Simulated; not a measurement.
**Simulated STM of Ag(110)-(1x3) missing row**

What would an STM show on Ag(110)-(1x3) missing row at several biases?

Calculated with an electronic-structure code; plane-wave DFT, LDA, built-in PAW, in the first sound run; inputs show where later runs differ.

## Step 1: The starting structure

The cell holds 14 atoms: 14 Ag. Cell: a = 12.270 Å, b = 2.892 Å, c = 22.784 Å, α = 90.0°, β = 90.0°, γ = 90.0°. Vacuum lies along c.

## Step 2: Relaxation

The structure is relaxed first, because levels and dipoles at a surface follow the positions of the outer atoms.

The input, input.yaml:

```yaml
crystal:
  lattice:
    - [12.27, 0.0, 0.0]
    - [0.0, 2.8920667351, 0.0]
    - [0.0, 0.0, 22.7841334701]
  atoms:
    - { symbol: Ag, position: [0.0, 0.0, 0.3730666348] }
    - { symbol: Ag, position: [0.33333333, 0.0, 0.3730666348] }
    - { symbol: Ag, position: [0.66666667, 0.0, 0.3730666348] }
    - { symbol: Ag, position: [0.16666667, 0.5, 0.4365333174] }
    - { symbol: Ag, position: [0.5, 0.5, 0.4365333174] }
    - { symbol: Ag, position: [0.83333333, 0.5, 0.4365333174] }
    - { symbol: Ag, position: [0.0, 0.0, 0.5] }
    - { symbol: Ag, position: [0.33333333, 0.0, 0.5] }
    - { symbol: Ag, position: [0.66666667, 0.0, 0.5] }
    - { symbol: Ag, position: [0.16666667, 0.5, 0.5634666826] }
    - { symbol: Ag, position: [0.5, 0.5, 0.5634666826] }
    - { symbol: Ag, position: [0.83333333, 0.5, 0.5634666826] }
    - { symbol: Ag, position: [0.0, 0.0, 0.6269333652] }
    - { symbol: Ag, position: [0.33333333, 0.0, 0.6269333652] }
kpoints:
  mp_grid: { grid: [3, 10, 1] }
hamiltonian:
  xc: lda
scf:
  occupations: { method: fermi_dirac, width: 0.1 }
  convergence: { dr2_threshold: 1.0e-08 }
efield:
  axis: 3
  dipole_correction: true
  ramp_position: 0.97
  ramp_width: 0.06
relax:
  f_tol: 0.015
  max_steps: 90
  constraints: [{ sites: [0, 1, 2, 3, 4, 5] }]
output:
  write_potential: true
  write_density: true
  volumetric_format: npy
```

Command:

```sh
> dft run input.yaml --threads 4 --pin off --max-ram 6144MiB --backend cpu --events-out ev --progress --plain --runs-dir out
```

Numbers of over 12 decimals in the logs are rounded to 6 here.

What it wrote:

```text
Engine: dft, aarch64-unknown-linux-gnu
Pseudopotentials: kind: paw
Pseudopotential: Ag, paw, valence charge 19, recommended cutoff 420 eV (normal), Ag.paw
Functional definition: SPW92
  exchange = slater_x
  correlation = pw_c
Crystal: 14 atoms, lattice volume = 808.510 Å³
Basis set: ecut = 420 eV, 15769 PW (Γ)
Bands: 160, of which v1, the nominal top of the filled ones, is band 133 counted from 1 (132 counted from 0)
Symmetry: 4 space group operations
Space group: Pmm2 (ITA 25), of the structure as read, at distance tolerance 9.3e-5 Å
k-points: 12 of 30
Non-local potential: Ag, projectors of the file, l = 0: 3, l = 1: 2, l = 2: 2, l = 3: 1
PAW form: soft (Blöchl's): semilocal exchange-correlation on the pseudo side does not see the compensation charge
PAW frozen core: Ag, regenerated for the run's functional, and the local potential with it (the file was generated under x = pbe(κ = 0.804, μ = 0.219515), c = pbe(β = 0.066725))
PAW one-centre angular grid: Ag, 590 points (default); XC on 64 Gauss nodes
Initial density: superposition of atomic densities (neutral atoms: chi_scale 0, normalization atom), corrected by the library's trained network
Initial wavefunctions: pseudopotential atomic-orbital guess
Functional: x = slater, c = lda
SCF iter   1: F=—  HF=-104407.522687 eV  |F-HF|=—  |Δ(HF+E_count)|=         —  Δρ=6.98e-3  dr2=3.67e-1  ethr=1.77e-3  p=-0.020 e·Å  D=-4.45e-3 V/Å  ΔV_dip=0.10 eV  dr2_dipole=1.62e-3  V_vac-E_F(+/−)=4.54/4.44 eV  ⟨swp⟩=7.9  Hψ=8026  notcnv=0  defer=99
efield: sawtooth ramp at fractional position 0.9700 (set: `efield.ramp_position`, or a place that a band, a saddle search or an elastic batch's reference lends), width 0.0600; the density the first Hamiltonian is built on has a dipole p = -0.020 e·Å; the dipole correction subtracts the counter field D = -4.45e-3 V/Å, which shifts the + side's vacuum level by +0.10 eV against the − side's; the planar-averaged density in the ramp window peaks in size at 5.3e-6 e/Å³
preconditioner: auto → LDOS  [metal: Δε(μ)=0.070 eV  Ē_g=8.506 eV  σ=0.100 eV  W_gap=0.17  n_scr=142 (ndim 8)  ℏωp=16.2 eV  f_vac=0.640  D(μ)=5.32/eV (n_scr^D=26)  β→1.0]
SCF iter   2: F=—  HF=-104407.622737 eV  |F-HF|=—  |Δ(HF+E_count)|=   1.00e-1  Δρ=1.00e-2  dr2=6.43e-1  ethr=1.38e-4  p=-0.016 e·Å  D=-3.63e-3 V/Å  ΔV_dip=0.08 eV  dr2_dipole=5.17e-5  V_vac-E_F(+/−)=4.69/4.61 eV  ⟨swp⟩=2.9  Hψ=4005  notcnv=0  defer=166
SCF iter   3: F=—  HF=-104407.431161 eV  |F-HF|=—  |Δ(HF+E_count)|=   1.92e-1  Δρ=1.00e-3  dr2=6.53e-3  ethr=1.38e-4  p=-0.016 e·Å  D=-3.62e-3 V/Å  ΔV_dip=0.08 eV  dr2_dipole=2.53e-6  V_vac-E_F(+/−)=4.65/4.57 eV  ⟨swp⟩=2.3  Hψ=3454  notcnv=0  defer=166
SCF iter   4: F=—  HF=-104407.428624 eV  |F-HF|=—  |Δ(HF+E_count)|=   2.54e-3  Δρ=1.49e-4  dr2=2.24e-4  ethr=2.45e-6  p=-0.016 e·Å  D=-3.53e-3 V/Å  ΔV_dip=0.08 eV  dr2_dipole=7.77e-7  V_vac-E_F(+/−)=4.65/4.57 eV  ⟨swp⟩=3.3  Hψ=3909  notcnv=0  defer=161
SCF iter   5: F=—  HF=-104407.428595 eV  |F-HF|=—  |Δ(HF+E_count)|=   2.83e-5  Δρ=3.34e-5  dr2=1.04e-5  ethr=8.43e-8  p=-0.016 e·Å  D=-3.51e-3 V/Å  ΔV_dip=0.08 eV  dr2_dipole=2.00e-7  V_vac-E_F(+/−)=4.65/4.57 eV  ⟨swp⟩=2.0  Hψ=3230  notcnv=0  defer=161
SCF iter   6: F=—  HF=-104407.428754 eV  |F-HF|=—  |Δ(HF+E_count)|=   1.58e-4  Δρ=1.96e-5  dr2=3.10e-6  ethr=3.91e-9  p=-0.016 e·Å  D=-3.48e-3 V/Å  ΔV_dip=0.08 eV  dr2_dipole=1.55e-10  V_vac-E_F(+/−)=4.65/4.57 eV  ⟨swp⟩=2.9  Hψ=3930  notcnv=0  defer=158
SCF iter   7: F=—  HF=-104407.428753 eV  |F-HF|=—  |Δ(HF+E_count)|=   2.58e-7  Δρ=4.17e-6  dr2=2.85e-7  ethr=1.17e-9  p=-0.016 e·Å  D=-3.47e-3 V/Å  ΔV_dip=0.08 eV  dr2_dipole=2.18e-11  V_vac-E_F(+/−)=4.65/4.57 eV  ⟨swp⟩=2.1  Hψ=2696  notcnv=0  defer=158
SCF iter   8: F=—  HF=-104407.428753 eV  |F-HF|=—  |Δ(HF+E_count)|=   1.27e-8  Δρ=1.41e-6  dr2=2.51e-8  ethr=1.07e-10  p=-0.015 e·Å  D=-3.47e-3 V/Å  ΔV_dip=0.08 eV  dr2_dipole=4.09e-10  V_vac-E_F(+/−)=4.65/4.57 eV  ⟨swp⟩=2.0  Hψ=2637  notcnv=0  defer=158
SCF iter   9: F=-104407.428753 eV  HF=-104407.428753 eV  |F-HF|=2.87e-9  |Δ(HF+E_count)|=   7.54e-9  Δρ=7.02e-7  dr2=5.61e-9  ethr=3.76e-12  p=-0.015 e·Å  D=-3.47e-3 V/Å  ΔV_dip=0.08 eV  dr2_dipole=2.84e-10  V_vac-E_F(+/−)=4.65/4.57 eV  ⟨swp⟩=8.4  Hψ=11237  notcnv=0
SCF 1 converged in 9 iterations: F = -104407.428753 eV  dr2 = 5.61e-9
  greatest PAW one-centre occupation: 1.002 electrons in one spin orbital (limit 2), on the Ag atom at site 3 (counted from 0), in its partial waves of l = 0
relax step   1: F+E_penalty+E_count = -104407.42875334 eV  Δ(F+E_penalty+E_count) = +0.000e0 eV  max|allowed force component| = 7.935e-1 eV/Å  Δτ_max = 0.0000 Å  (9 SCF iters, accepted)
Initial density: handed on by an earlier stage of this run
Initial wavefunctions: those handed on with the density
iter 1 solved again at ethr=4.43e-5 eV; its pass at ethr=3.10e-3 eV (dr2=1.18e-1 eV) is discarded
SCF iter   1: F=—  HF=-104407.727318 eV  |F-HF|=—  |Δ(HF+E_count)|=         —  Δρ=3.77e-3  dr2=1.18e-1  ethr=4.43e-5  p=-0.015 e·Å  D=-3.47e-3 V/Å  ΔV_dip=0.08 eV  dr2_dipole=6.94e-4  V_vac-E_F(+/−)=4.64/4.56 eV  ⟨swp⟩=2.0  Hψ=7487  notcnv=0  defer=159
efield: sawtooth ramp at fractional position 0.9700 (set: `efield.ramp_position`, or a place that a band, a saddle search or an elastic batch's reference lends), width 0.0600; the density the first Hamiltonian is built on has a dipole p = -0.015 e·Å; the dipole correction subtracts the counter field D = -3.47e-3 V/Å, which shifts the + side's vacuum level by +0.08 eV against the − side's; the planar-averaged density in the ramp window peaks in size at 6.0e-7 e/Å³
preconditioner: auto → LDOS  [metal: Δε(μ)=0.010 eV  Ē_g=8.704 eV  σ=0.100 eV  W_gap=0.03  n_scr=142 (ndim 8)  ℏωp=16.2 eV  f_vac=0.646  D(μ)=5.08/eV (n_scr^D=26)  β→1.0]
SCF iter   2: F=—  HF=-104407.731362 eV  |F-HF|=—  |Δ(HF+E_count)|=   4.04e-3  Δρ=4.12e-3  dr2=1.63e-1  ethr=4.42e-5  p=-0.036 e·Å  D=-8.06e-3 V/Å  ΔV_dip=0.18 eV  dr2_dipole=9.86e-3  V_vac-E_F(+/−)=4.77/4.58 eV  ⟨swp⟩=2.1  Hψ=3452  notcnv=0  defer=159
SCF iter   3: F=—  HF=-104407.688657 eV  |F-HF|=—  |Δ(HF+E_count)|=   4.27e-2  Δρ=5.90e-4  dr2=4.15e-3  ethr=4.42e-5  p=-0.018 e·Å  D=-4.08e-3 V/Å  ΔV_dip=0.09 eV  dr2_dipole=6.34e-4  V_vac-E_F(+/−)=4.67/4.58 eV  ⟨swp⟩=2.0  Hψ=3373  notcnv=0  defer=159
SCF iter   4: F=—  HF=-104407.688256 eV  |F-HF|=—  |Δ(HF+E_count)|=   4.01e-4  Δρ=3.48e-4  dr2=8.03e-4  ethr=1.56e-6  p=-0.017 e·Å  D=-3.84e-3 V/Å  ΔV_dip=0.09 eV  dr2_dipole=2.75e-6  V_vac-E_F(+/−)=4.67/4.58 eV  ⟨swp⟩=2.1  Hψ=3335  notcnv=0  defer=159
[...]
SCF iter   9: F=-104407.751602 eV  HF=-104407.751602 eV  |F-HF|=1.08e-9  |Δ(HF+E_count)|=   8.24e-9  Δρ=1.00e-6  dr2=8.79e-9  ethr=3.76e-12  p=-0.026 e·Å  D=-5.90e-3 V/Å  ΔV_dip=0.13 eV  dr2_dipole=1.24e-10  V_vac-E_F(+/−)=4.71/4.58 eV  ⟨swp⟩=9.0  Hψ=12469  notcnv=0
SCF 3 converged in 9 iterations: F = -104407.751602 eV  dr2 = 8.79e-9
  greatest PAW one-centre occupation: 1.002 electrons in one spin orbital (limit 2), on the Ag atom at site 8 (counted from 0), in its partial waves of l = 0
relax step   3: F+E_penalty+E_count = -104407.75160245 eV  Δ(F+E_penalty+E_count) = -6.343e-2 eV  max|allowed force component| = 7.231e-2 eV/Å  Δτ_max = 0.1611 Å  (9 SCF iters, accepted)
[...]
relax step   4: F+E_penalty+E_count = -104407.75447009 eV  Δ(F+E_penalty+E_count) = -2.868e-3 eV  max|allowed force component| = 1.582e-2 eV/Å  Δτ_max = 0.0229 Å  (8 SCF iters, accepted)
SCF iter   1: F=—  HF=-104407.754435 eV  |F-HF|=—  |Δ(HF+E_count)|=         —  Δρ=5.72e-5  dr2=2.53e-5  ethr=8.99e-8  p=-0.027 e·Å  D=-5.97e-3 V/Å  ΔV_dip=0.14 eV  dr2_dipole=3.88e-7  V_vac-E_F(+/−)=4.71/4.58 eV  ⟨swp⟩=3.0  Hψ=4617  notcnv=0  defer=160
efield: sawtooth ramp at fractional position 0.9700 (set: `efield.ramp_position`, or a place that a band, a saddle search or an elastic batch's reference lends), width 0.0600; the density the first Hamiltonian is built on has a dipole p = -0.027 e·Å; the dipole correction subtracts the counter field D = -5.97e-3 V/Å, which shifts the + side's vacuum level by +0.14 eV against the − side's; the planar-averaged density in the ramp window peaks in size at 1.2e-6 e/Å³
preconditioner: auto → LDOS  [metal: Δε(μ)=0.088 eV  Ē_g=8.782 eV  σ=0.100 eV  W_gap=0.21  n_scr=142 (ndim 8)  ℏωp=16.2 eV  f_vac=0.651  D(μ)=5.02/eV (n_scr^D=22)  β→1.0]
SCF iter   2: F=—  HF=-104407.754429 eV  |F-HF|=—  |Δ(HF+E_count)|=   6.16e-6  Δρ=5.45e-5  dr2=2.76e-5  ethr=9.53e-9  p=-0.027 e·Å  D=-6.01e-3 V/Å  ΔV_dip=0.14 eV  dr2_dipole=1.23e-7  V_vac-E_F(+/−)=4.72/4.58 eV  ⟨swp⟩=2.4  Hψ=3776  notcnv=0  defer=160
SCF iter   3: F=—  HF=-104407.754411 eV  |F-HF|=—  |Δ(HF+E_count)|=   1.74e-5  Δρ=1.11e-5  dr2=1.08e-6  ethr=9.53e-9  p=-0.027 e·Å  D=-5.96e-3 V/Å  ΔV_dip=0.14 eV  dr2_dipole=3.69e-10  V_vac-E_F(+/−)=4.71/4.58 eV  ⟨swp⟩=2.0  Hψ=3252  notcnv=0  defer=160
SCF iter   4: F=—  HF=-104407.754534 eV  |F-HF|=—  |Δ(HF+E_count)|=   1.22e-4  Δρ=4.58e-6  dr2=1.38e-7  ethr=4.05e-10  p=-0.027 e·Å  D=-5.97e-3 V/Å  ΔV_dip=0.14 eV  dr2_dipole=3.03e-10  V_vac-E_F(+/−)=4.71/4.58 eV  ⟨swp⟩=2.9  Hψ=3684  notcnv=0  defer=160
SCF iter   5: F=-104407.754534 eV  HF=-104407.754534 eV  |F-HF|=4.96e-9  |Δ(HF+E_count)|=   1.16e-8  Δρ=7.51e-7  dr2=6.66e-9  ethr=3.76e-12  p=-0.027 e·Å  D=-5.97e-3 V/Å  ΔV_dip=0.14 eV  dr2_dipole=1.16e-10  V_vac-E_F(+/−)=4.71/4.58 eV  ⟨swp⟩=7.6  Hψ=12947  notcnv=0
SCF 5 converged in 5 iterations: F = -104407.754534 eV  dr2 = 6.66e-9
relax step   5: F+E_penalty+E_count = -104407.75453357 eV  Δ(F+E_penalty+E_count) = -6.348e-5 eV  max|allowed force component| = 1.380e-3 eV/Å  Δτ_max = 0.0029 Å  (5 SCF iters, accepted)
NSCF: frozen V_eff on 12 k-points
the band table was solved once a step of the walk had ended and its energy, with any forces and stress, was formed, with the checks that follow a solve (9085 applications of the Hamiltonian). They found nothing against the state; the energy, forces and stress were not computed again (output.eigenvalues in the input reference)
WARN: The output density's exchange-correlation potential varies sharply where the density is thin. Do not read a vacuum level from v_tot or v_xc, or from such a field of the output density. On a cell that repeats whose density bears no net charge and no dipole along the vacuum's axis use v_es (v_loc + v_h of the components); under efield.dipole_correction with no amplitude use v_es + v_field, which holds any externa [...]
SCF converged after 5 iterations
Free energy (F): -104407.754534 eV
Harris-Foulkes:  -104407.754534 eV  (|F-HF|=4.96e-9)
Internal energy: -104407.595026 eV  (E = F + TS)
E sigma→0 (E₀):  -104407.674780 eV
Entropy (-TS):   -0.159508 eV (-11.393 meV/atom)
Fermi energy:    1.748293 eV
Dipole field:    D = -0.005974 V/Å  (p = -0.026692 e·Å, saw-weighted, corrected)
Work function:   Φ+ = 4.7149 eV   Φ− = 4.5788 eV
Levels:          The Fermi level and band energies are counted from a zero that moves with the ramp; work functions are not
--- Per-component energies (eV) ---
  E_band       = -7371.875834
  E_kinetic    = 7385.471441
  E_local      = -383266.916037  (includes V_loc(G=0)·N_el)
  E_nonlocal   = 1216.141072
  E_hartree    = 188181.811207
  E_xc         = -2563.197892
  E_vxc        = -3273.561458  (∫ρ·V_xc dr)
  E_paw        = -52790.556528  (= ΣΔE_a)
  E_vpaw       = -5796.153285  (= ΣTr[D̂ρ^β])
  E_aug_tail   = 0.003640  (compensation charges beyond the density's cutoff)
  E_efield     = 0.000080  (sawtooth field / dipole correction)
  E_vefield    = -0.479840  (∫n·V_field dr)
  E_ewald      = 137419.500686
  E_core_change = 10.147305  (= ΣΔE_core)
  E_smearing   = -0.159508  (= −TS)
  E_closure    = 0.000000  (closes the sum)
  Σ components = -104407.754534   (vs F -104407.754534, Δ=0.00e0)
--- Forces (eV/Å), atoms counted from 1 ---
  atom   1  Ag    -0.00626338     0.00000000     0.50801934
  atom   2  Ag     0.00626338     0.00000000     0.50801934
  atom   3  Ag     0.00000000     0.00000000     0.70497037
  atom   4  Ag     0.00000000    -0.00000000    -0.57483054
  atom   5  Ag     0.14655875    -0.00000000    -0.57326505
  atom   6  Ag    -0.14655875    -0.00000000    -0.57326505
  atom   7  Ag    -0.00037702    -0.00000000     0.00082771
  atom   8  Ag     0.00037702     0.00000000     0.00082771
  atom   9  Ag     0.00000000     0.00000000     0.00008594
  atom  10  Ag     0.00000000    -0.00000000    -0.00038384
  atom  11  Ag     0.00137988     0.00000000    -0.00005598
  atom  12  Ag    -0.00137988    -0.00000000    -0.00005598
  atom  13  Ag    -0.00056635    -0.00000000    -0.00063812
  atom  14  Ag     0.00056635     0.00000000    -0.00063812
  max |Σ_I F_I| component: 3.82e-4 eV/Å
--- Band table (eV; the first three rows and the last of 12) ---
  k-point 0: bands = [... 129 lower, -1.0045, -0.8832, -0.7793, 0.2837, 0.3805, 0.8262, 1.3714, 1.5439, ... 23 higher]
  k-point 1: bands = [... 129 lower, -0.9923, -0.7478, -0.3948, 0.6201, 0.6771, 1.1348, 1.6712, 1.8596, ... 23 higher]
  k-point 2: bands = [... 129 lower, -0.9642, -0.0638, 0.2952, 1.1849, 1.5027, 1.8901, 2.3888, 2.6131, ... 23 higher]
  k-point 11: bands = [... 129 lower, 1.7908, 2.2205, 2.3268, 2.7891, 3.0164, 3.4418, 3.5126, 4.1373, ... 23 higher]
--- Relaxed structure (5 steps of the walk, 5 accepted, 0 SCFs on fresh bases) ---
  F+E_penalty+E_count = -104407.75453357 eV   max|allowed force component| = 1.380e-3 eV/Å
  atoms:
    - { symbol: Ag, position: [1.666666669754489e-9, 0.0, 0.373067] }
    - { symbol: Ag, position: [0.333333, 0.0, 0.373067] }
    - { symbol: Ag, position: [0.666667, 0.0, 0.373067] }
    - { symbol: Ag, position: [0.166667, 0.500000, 0.4365333174] }
    - { symbol: Ag, position: [0.500000, 0.500000, 0.4365333174] }
    - { symbol: Ag, position: [0.833333, 0.500000, 0.4365333174] }
    - { symbol: Ag, position: [0.00142809, -2.6639752460085583e-18, 0.493908] }
    - { symbol: Ag, position: [0.331905, -2.6639752460085587e-18, 0.493908] }
    - { symbol: Ag, position: [0.666667, 0, 0.499798] }
    - { symbol: Ag, position: [0.166667, 0.500000, 0.559736] }
    - { symbol: Ag, position: [0.498861, 0.500000, 0.556942] }
    - { symbol: Ag, position: [0.834473, 0.500000, 0.556942] }
    - { symbol: Ag, position: [-0.00071187, -6.453335163270914e-18, 0.612177] }
    - { symbol: Ag, position: [0.334045, -6.45333516327091e-18, 0.612177] }
```

Wall time 6.7 min (4 threads of Arm Neoverse N1, shared host); peak memory 2.8 GiB; 26 min of CPU time.

Relaxation path:

```csv
step,energy less that of the first step (eV),largest force component (eV/Å)
1,0.0000,0.7935
2,-0.2594,0.2552
3,-0.3228,0.0723
4,-0.3257,0.0158
5,-0.3258,0.0014
```

The run keeps the 4 symmetry operations that it works with, so distortions that break them were not tested.

The atoms that moved most (Å):

```
atom      dx     dy      dz  length
Ag14   0.009  0.000  -0.336   0.336
Ag13  -0.009  0.000  -0.336   0.336
Ag12   0.014  0.000  -0.149   0.149
Ag11  -0.014  0.000  -0.149   0.149
 Ag7   0.018  0.000  -0.139   0.140
 Ag8  -0.018  0.000  -0.139   0.140
Ag10   0.000  0.000  -0.085   0.085
```

This step gave:

```
energy at zero smearing        : -104407.6748 eV
work function, upper face      : 4.715 eV
work function, lower face      : 4.579 eV
dipole along the normal        : -0.02669 e·Å
step between the vacuum levels : 0.1361 eV
```

The relaxation took 5 steps and lowered the energy by 0.33 eV; the largest force on the free atoms ends at 0.0014 eV/Å.

The work function of the upper face is 4.71 eV.

(Continued in part 2 of 3.)

[Logs are printed without paths, hosts, clocks, repeated set-up lines and the standing remarks that a program may print on its own settings, such as how far it seeks lower states.]

[Hosts, paths, dates, database ids (printed as entryN), source tags and the programs' standing remarks are cut or masked in the printed files.]
